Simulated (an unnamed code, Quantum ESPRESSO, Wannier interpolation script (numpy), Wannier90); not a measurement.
# free-standing square Nb monolayer, spacing 2.603 A: spin Hall conductivity from Wannier functions, part 3 of 3

How well does free-standing square Nb monolayer, spacing 2.603 A turn a charge current into a spin current?

Quantum ESPRESSO and Wannier90; PBE, plane waves, spinors with spin–orbit coupling; Wannier interpolation.

So far. Step 9 (Sums over the zone): The model follows the run's bands within 1.5 eV of the Fermi energy to 31 meV r.m.s. and 81 meV at worst, inside the 50 and 400 meV that were set as limits. Step 9 (Sums over the zone): On the meshes from coarse to fine the spin Hall component z:xy at 300 K reads -0.137, -0.137 and -0.137 (hbar/e) e²/h. The last step changes it by under 1 %, so at the Fermi energy the sum has settled for this model.

## 10. Spin Hall conductivity by postw90

Level of this step: PBE plane-wave DFT on spinors with spin-orbit coupling, PseudoDojo norm-conserving fully relativistic potentials; Wannier interpolation, rigid bands, intrinsic parts; majority spin along the axis (Wannier90).

postw90 gives one component by its own formula, as a check of size and sign.

The input, w.win:

```
(the same file with)
berry = true
berry_task = shc
shc_method = qiao
berry_kmesh = 60 60 1
shc_alpha = 1
shc_beta = 2
shc_gamma = 3
kubo_adpt_smr = false
kubo_smr_fixed_en_width = 0.1
fermi_energy_min = -1.0277
fermi_energy_max = 0.9723
fermi_energy_step = 0.1
```

Launch:

```
OMP_NUM_THREADS=1 mpirun -n 2 postw90.x w > shc.out
```

Log:

```text
[excerpt: banners, tables of k-points and intermediate centres left out]
                                    SYSTEM
                                    ------
                              Lattice Vectors (Ang)
                    a_1     2.603000   0.000000   0.000000
                    a_2     0.000000   2.603000   0.000000
                    a_3     0.000000   0.000000  14.000000
                   Unit Cell Volume:      94.85853  (Ang^3)
                        Reciprocal-Space Vectors (Ang^-1)
                    b_1     2.413825   0.000000   0.000000
                    b_2     0.000000   2.413825   0.000000
                    b_3     0.000000   0.000000   0.448799
 *----------------------------------------------------------------------------*
 |   Site       Fractional Coordinate          Cartesian Coordinate (Ang)     |
 +----------------------------------------------------------------------------+
 | nb   1   0.00000   0.00000   0.50000   |    0.00000   0.00000   7.00000    |
 *----------------------------------------------------------------------------*
 *-------------------------------- POSTW90 -----------------------------------*
 |  Number of Wannier Functions               :                18             |
 |  Number of electrons per state             :                 1             |
 |  Scissor shift applied to conduction bands :             0.000             |
 |  Number of valence bands                   :       not defined             |
 |  Fermi energy     :      21 steps from   -1.028 to    0.972 eV             |
 |  Output verbosity (1=low, 5=high)          :                 1             |
 |  Timing Level (1=low, 5=high)              :                 1             |
 |  Optimisation (0=memory, 3=speed)          :                 3             |
[... cut ...]
 | Completeness relation is fully satisfied [Eq. (B1), PRB 56, 12847 (1997)]  |
 +----------------------------------------------------------------------------+
 |                  b_k Vectors (Ang^-1) and Weights (Ang^2)                  |
 |                  ----------------------------------------                  |
 |            No.         b_k(x)      b_k(y)      b_k(z)        w_b           |
 |            ---        --------------------------------     --------        |
 +----------------------------------------------------------------------------+
 |                           b_k Directions (Ang^-1)                          |
 |                           -----------------------                          |
 |            No.           x           y           z                         |
 |            ---        --------------------------------                     |
 +----------------------------------------------------------------------------+
 Reading restart information from file w.chk :
 written on   at 19:48:07 ... done
 Reading overlaps from w.mmn in get_AA_R
 Computed and read Wannier centres different. This can happen for guiding_centres=T
 Reading spin matrices from w.spn in get_SS_R : Created
 Reading spin matrices from w.spn in get_SHC_R : Created
 Reading overlaps from w.mmn in get_SHC_R
 Properties calculated in module  b e r r y
   * Spin Hall Conductivity
     Qiao's SHC (Phys.Rev.B 98.214402)
     Fermi energy scan
 Calculation started
 Interpolation grid: 60 60 1
 Using fixed smearing
       fixed smearing width    0.100 eV
 Output data files related to Spin Hall conductivity:
   * w-shc-fermiscan.dat
 All done: postw90 exiting
```

T = 0 K, mesh [60, 60, 1]. Spin Hall conductivity, z:xy against shift of the Fermi energy, zero at the Fermi energy typed for the model:

| shift of the Fermi energy (eV) | spin Hall conductivity, z:xy ((hbar/e) e²/h) |
| --- | --- |
| -1.000 | -0.098 |
| -0.900 | -0.121 |
| -0.800 | -0.165 |
| -0.700 | -0.414 |
| -0.600 | -0.593 |
| -0.500 | -0.703 |
| -0.400 | -0.343 |
| -0.300 | -0.17 |
| -0.200 | -0.09 |
| -0.100 | -0.16 |
| 0.000 | -0.145 |
| 0.100 | -0.121 |
| 0.200 | -0.108 |
| 0.300 | -0.101 |
| 0.400 | -0.101 |
| 0.500 | -0.093 |
| 0.600 | -0.105 |
| 0.700 | -0.102 |
| 0.800 | -0.125 |
| 0.900 | -0.165 |
| 1.000 | -0.187 |

The scan is centred on the Fermi energy typed for the model. At zero temperature and on this coarse mesh it is a rough check: at zero shift it gives -0.145 against -0.137 from the script's dense sum, whose Fermi energy is moved by -71 meV.

## 11. Size in conductance quanta

The log gives -37.9 (ħ/e) × S/cm for a cell 14.00 Å high. A sheet's conductance is that value times the height: -37.9 S/cm × 14.00×10⁻⁸ cm = -0.531×10⁻⁵ S. One quantum is e²/h = 3.874×10⁻⁵ S, so the sheet carries -0.137 (ħ/e) × e²/h, whatever the vacuum.

## 12. Outcome

```
state                                                                           : non-magnetic
spin Hall conductivity z:xy (spin:current,field) at 300 K                       : -0.137 (hbar/e) e²/h
orbital Hall conductivity z:xy at 300 K, atom-centred L of all projected shells : 4.54 (hbar/e) e²/h
Wannier functions                                                               : 18, miss along the path 31 meV r.m.s. near the Fermi energy
```

In words: The spin Hall conductivity z:xy is -0.137 (hbar/e) e²/h. Within ±1.0 eV this spin Hall component is largest in size, about -0.98, with the Fermi energy shifted by -0.45 eV; away from zero shift the mesh wasn't checked. Only the intrinsic part is computed; wherever there are carriers, scattering adds side-jump and skew parts of either sign. The typed moments were lost or fell under 0.15 μB, so the values are those of a state taken as non-magnetic. The atoms were not relaxed.

[Logs and program files are shortened in this print: banners, set-up blocks, solver, clock and traceback lines can be left out without a mark of their own.]

[Logs are printed without paths, hosts, clocks, repeated set-up lines and the standing remarks that a program may print on its own settings, such as how far it seeks lower states.]

[Hosts, paths, dates, database ids (printed as entryN), source tags and the programs' standing remarks are cut or masked in the printed files.]

[Where a cell is said to come from a database of computed structures, the database is the Materials Project.]

[Lattice constants of own cells that a recipe calls measured were typed without a cited source.]

[This study's Quantum ESPRESSO runs used version 7.5.]
